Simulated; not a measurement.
# Quasiparticle gap of SnS2/SnS2 (1T bilayer), part 2 of 2

Aim: the quasiparticle gap of SnS2/SnS2 (1T bilayer), starting from LDA.

LDA, then G0W0 on it, plane waves, PAW. Known limits of the many-body steps: finite bands, screening cutoff and k mesh; no spin-orbit coupling in G0W0.

So far. Step 2 (The LDA band structure): Over mesh and path the gap is 1.311 eV, from k = (0.150, 0.000, 0.000) to k = (0.500, 0.000, 0.000). The least direct gap found is 1.542 eV, at k = (0.500, 0.000, 0.000). The program's warnings for this run: xc potential rough in thin density. Step 3 (One-shot GW): Over all 7 irreducible mesh points the G0W0 gap is 2.412 eV, from k = (0.000, 0.167, 0.000) to k = (0.000, -0.500, 0.000). The LDA gap of this run on the mesh is 1.312 eV.

### Step 4. Spin-orbit coupling in LDA

This run has two-component orbitals with spin-orbit coupling.

This step: DFT, LDA with spin-orbit coupling, plane waves, PAW; PAW set soft_1.

input.yaml reads:

```yaml
crystal:
  lattice:
    - [3.6265353099, 0.0, 0.0]
    - [-1.813267655, 3.1406717061, 0.0]
    - [0.0, 0.0, 40.5]
  atoms:
    - { symbol: Sn, position: [0.0, 0.0, 0.4294629998] }
    - { symbol: S, position: [0.3333333333, 0.6666666667, 0.4657280877] }
    - { symbol: S, position: [0.6666666667, 0.3333333333, 0.393378664] }
    - { symbol: Sn, position: [0.6666666667, 0.3333333333, 0.5704848011] }
    - { symbol: S, position: [0.3333333333, 0.6666666667, 0.606621336] }
    - { symbol: S, position: [0.0, 0.0, 0.5342433797] }
  periodic: [true, true, false]
kpoints:
  mp_grid: { grid: [6, 6, 1] }
  band_path:
    path:
      - [0.0, 0.0, 0.0]
      - [0.5, 0.0, 0.0]
      - [0.3333333333, 0.3333333333, 0.0]
      - [0.15, 0.0, 0.0]
    npoints: 1
hamiltonian:
  xc: lda
  pseudopotentials: { kind: paw_fr, paw: { folder: soft_1 }, xc_functional: pbe }
scf:
  occupations: { method: fixed }
  n_extra_bands: 12
magnetization:
  noncollinear: true
  spin_orbit: true
output:
  eigenvalues: true
  write_density: true
  write_potential: true
  elf: true
  volumetric_format: npy
```

Launch:

```console
$ dft run input.yaml --threads 4 --pin off --max-ram 17510MiB --backend cpu --events-out ev --progress --plain --runs-dir out
```

Numbers of over 12 decimals in the logs are rounded to 6 here.

The log of the run:

```text
[...]
non-collinear run that drives no moment, with spin-orbit: no starting moment large enough to seed its density (crystal.atoms[].spin), no starting occupations that ask for one, no magnetisation constraint and no magnetic field, so the semilocal B_xc is pinned to zero
Crystal: 6 atoms, lattice volume = 461.285 Å³
Basis set: ecut = 420 eV, 8871 PW (Γ)
Bands: 64, of which v1, the nominal top of the filled ones, is band 52 counted from 1 (51 counted from 0)
Symmetry: 6 space group operations + 6 with time reversal
[...]
k-points: 7 of 36 (time reversal used)
Projection manifold: j_resolved (fully-relativistic pseudo-atomic orbitals)
[...]
SCF iter   1: F=—  HF=-15244.689497 eV  |F-HF|=—  |Δ(HF+E_count)|=         —  Δρ=2.06e-2  dr2=2.97e0  dr2_m=0.00e0 (ungated)  ethr=3.10e-3  |M|=0.00e0 ∫|m|=0.00e0 μB  |m|>n=0.0e0 m-floor=0.0e0 τ_xc=0.0e0  β_m=0.30  ⟨swp⟩=7.6  Hψ=2586  notcnv=0  defer=55
[...]
spin=Noncollinear: Resta preconditioning applied to the charge; magnetization (m_x, m_y, m_z) channels mix plain (no charge-response kernel on spin).
SCF iter   2: F=—  HF=-15243.899361 eV  |F-HF|=—  |Δ(HF+E_count)|=   7.90e-1  Δρ=1.16e-2  dr2=6.53e-1  dr2_m=0.00e0 (ungated)  ethr=3.10e-3  |M|=0.00e0 ∫|m|=0.00e0 μB  |m|>n=0.0e0 m-floor=0.0e0 τ_xc=0.0e0  β_m=0.42  ⟨swp⟩=3.7  Hψ=820  notcnv=0  defer=56
[...]
SCF iter  11: F=-15243.699895 eV  HF=-15243.699895 eV  |F-HF|=4.56e-8  |Δ(HF+E_count)|=   2.25e-7  Δρ=3.26e-6  dr2=5.01e-8  dr2_m=0.00e0 (ungated)  ethr=1.92e-10  |M|=0.00e0 ∫|m|=0.00e0 μB  |m|>n=0.0e0 m-floor=0.0e0 τ_xc=0.0e0  ⟨swp⟩=26.9  Hψ=3989  notcnv=0
SCF 1 converged in 11 iterations: F = -15243.699895 eV  dr2 = 5.01e-8
[...]
SCF converged after 11 iterations
Magnetization: |M| = 0.0000 μB,  M = (+0.0000, +0.0000, +0.0000) μB
Absolute magnetization: 0.0000 μB (∫|m|)
  site 0: m = (+0.0000, +0.0000, +0.0000) μB, |m| = 0.0000 μB  (R = 1.05 Å)
  site 1: m = (+0.0000, +0.0000, +0.0000) μB, |m| = 0.0000 μB  (R = 1.05 Å)
  site 2: m = (+0.0000, +0.0000, +0.0000) μB, |m| = 0.0000 μB  (R = 1.05 Å)
  site 3: m = (+0.0000, +0.0000, +0.0000) μB, |m| = 0.0000 μB  (R = 1.05 Å)
  site 4: m = (+0.0000, +0.0000, +0.0000) μB, |m| = 0.0000 μB  (R = 1.05 Å)
  site 5: m = (+0.0000, +0.0000, +0.0000) μB, |m| = 0.0000 μB  (R = 1.05 Å)
Free energy (F): -15243.699895 eV
[...]
Internal energy: -15243.699895 eV  (E = F + TS)
E sigma→0 (E₀):  -15243.699895 eV
Fermi energy:    -6.833755 eV
[...]
--- Band table (eV; the first three rows and the last of 7) ---
  k-point 0: bands = [... 48 lower, -6.9707, -6.9707, -6.9231, -6.9231, -4.6819, -4.6819, -3.9574, -3.9574, ... 8 higher]
  k-point 1: bands = [... 48 lower, -6.9947, -6.9907, -6.8343, -6.8338, -3.9898, -3.9874, -3.8794, -3.8781, ... 8 higher]
  k-point 2: bands = [... 48 lower, -7.1592, -7.1534, -6.9700, -6.9691, -5.0154, -5.0133, -4.7635, -4.7600, ... 8 higher]
  k-point 6: bands = [... 48 lower, -7.6482, -7.6392, -7.2798, -7.2709, -4.2799, -4.2778, -4.2005, -4.1986, ... 8 higher]
```

It took 43 s on 4 threads of Arm Neoverse V1, shared host; peak memory 2.1 GiB.

Numbers from this step:

```
gap                             : 1.313 eV
valence top at                  : k = (0.150, 0.000, 0.000)
conduction bottom at            : M
least direct gap                : 1.545 eV
cell height                     : 40.5 Å
thickness between outer atoms   : 8.636 Å
ionisation potential (top face) : 6.846 eV
electron affinity (top face)    : 5.534 eV
```

Over mesh and listed points the gap is 1.313 eV, from k = (0.150, 0.000, 0.000) to k = (0.500, 0.000, 0.000). The least direct gap found is 1.545 eV, at k = (0.500, 0.000, 0.000). LDA+SOC against LDA: 1.313 − 1.311 = +0.002 eV, with the same mesh, set of files (read in its fully relativistic form for the spin-orbit run) and cutoff, and both edges at the same k points. The spin-orbit run sees mesh and listed points alone, so its gap is an upper bound: the coupling can move an edge off these points, the more so as this crystal has no centre of inversion, and the change over the zone, its sign included where it is small, is not known. The program's warnings for this run: xc potential rough in thin density.

### Step 5. Side by side

Each gap is the least one over the points named; times are wall times on shared hosts, not benchmarks. A G0W0 time includes the run's own self-consistent start. Runs with listed points see these and the mesh alone, so an edge that moves elsewhere is missed. Rows marked * are further runs, not shown as steps, whose inputs differ from the G0W0 step on the same start in the columns given; solver thresholds can differ too. Symmetry makes (0.500, 0.000, 0.000) and (0.000, -0.500, 0.000) one point.

```
    level   mesh       files, cutoff  bands summed, screening                         points  gap (eV)            valence top       conduction bottom  least direct gap (eV)    time
      LDA  6×6×1  soft_1 PAW, 420 eV                        -                  mesh and path     1.311  (0.150, 0.000, 0.000)   (0.500, 0.000, 0.000)                  1.542    10 s
  LDA+SOC  6×6×1  soft_1 PAW, 420 eV                        -         mesh and listed points     1.313  (0.150, 0.000, 0.000)   (0.500, 0.000, 0.000)                  1.545    43 s
G0W0@LDA*  6×6×1  soft_1 PAW, 420 eV               300, 41 eV  all 7 irreducible mesh points     2.395  (0.000, 0.167, 0.000)  (0.000, -0.500, 0.000)                  2.669   3 min
 G0W0@LDA  6×6×1  soft_1 PAW, 420 eV               706, 75 eV  all 7 irreducible mesh points     2.412  (0.000, 0.167, 0.000)  (0.000, -0.500, 0.000)                  2.672  20 min
```

### Step 6. What came out

```json
{"LDA gap over mesh and path": "1.311 eV, from k = (0.150, 0.000, 0.000) to k = (0.500, 0.000, 0.000)", "G0W0@LDA gap over all 7 irreducible mesh points": "2.412 eV, from k = (0.000, 0.167, 0.000) to k = (0.000, -0.500, 0.000)", "LDA+SOC gap over mesh and listed points": "1.313 eV", "GW settings": "6×6×1 mesh, 680 empty bands, screening to 75 eV, PAW set soft_1 files", "known limits": "finite bands, screening cutoff and k mesh; no spin-orbit coupling in G0W0"}
```

Over all 7 irreducible mesh points the G0W0 gap is 2.412 eV, from k = (0.000, 0.167, 0.000) to k = (0.000, -0.500, 0.000). The LDA gap of this run on the mesh is 1.312 eV. The two states that bound the G0W0 gap lie that far apart at the start, so the correction of the gap is 2.412 − 1.312 = +1.100 eV. The valence state moves by −7.154 − (−6.839) = −0.315 eV and the conduction state by −4.742 − (−5.526) = +0.784 eV, on the run's own scale; with 300 bands the edge states move by −0.014 and +1.068 eV, so the split between the edges depends on the bands and cutoff. Over mesh and path, LDA puts the valence top at k = (0.150, 0.000, 0.000), where no G0W0 correction was computed. The G0W0 gap over the whole zone is therefore not known from this run; at its settings it can only be equal to or under the 2.412 eV found, and no correction is carried over from another point. For the start itself the gap is 1.311 eV over mesh and path and 1.312 eV on the mesh of the G0W0 run. From 300 bands and 41 eV to 706 bands and 75 eV the gap moves by 2.412 − 2.395 = +0.017 eV; bands and screening cutoff rise together, so their parts are not told apart. Two runs can't test a law of convergence, so the limit is not known. LDA+SOC against LDA: 1.313 − 1.311 = +0.002 eV, with the same mesh, set of files (read in its fully relativistic form for the spin-orbit run) and cutoff, and both edges at the same k points. The spin-orbit run sees mesh and listed points alone, so its gap is an upper bound: the coupling can move an edge off these points, the more so as this crystal has no centre of inversion, and the change over the zone, its sign included where it is small, is not known. What spin-orbit coupling does to the G0W0 levels was not computed, so no sum with the G0W0 gap is formed. The G0W0 runs are scalar-relativistic. No pair of G0W0 runs that differ in the mesh alone is shown (6×6×1 is a supercell whose nearest images lie 22 Å apart), so the error from the mesh is not known here. G0W0 is shown with one set of atomic data (soft_1 PAW), so the error from the files is not known here.

[Paths, hosts, dates, memory and timing lines, banners, echoed tables and standing remarks are left out of the program output.]

[Logs are printed without paths, hosts, clocks, repeated set-up lines and the standing remarks that a program may print on its own settings, such as how far it seeks lower states.]

[Runs of the session that timed out or met a known fault of the program may be left out.]

[Cells called generated may have been cut or substituted from an entry of the Crystallography Open Database or the Materials Project.]

[Hosts, paths, dates, database ids (printed as entryN), source tags and the programs' standing remarks are cut or masked in the printed files.]
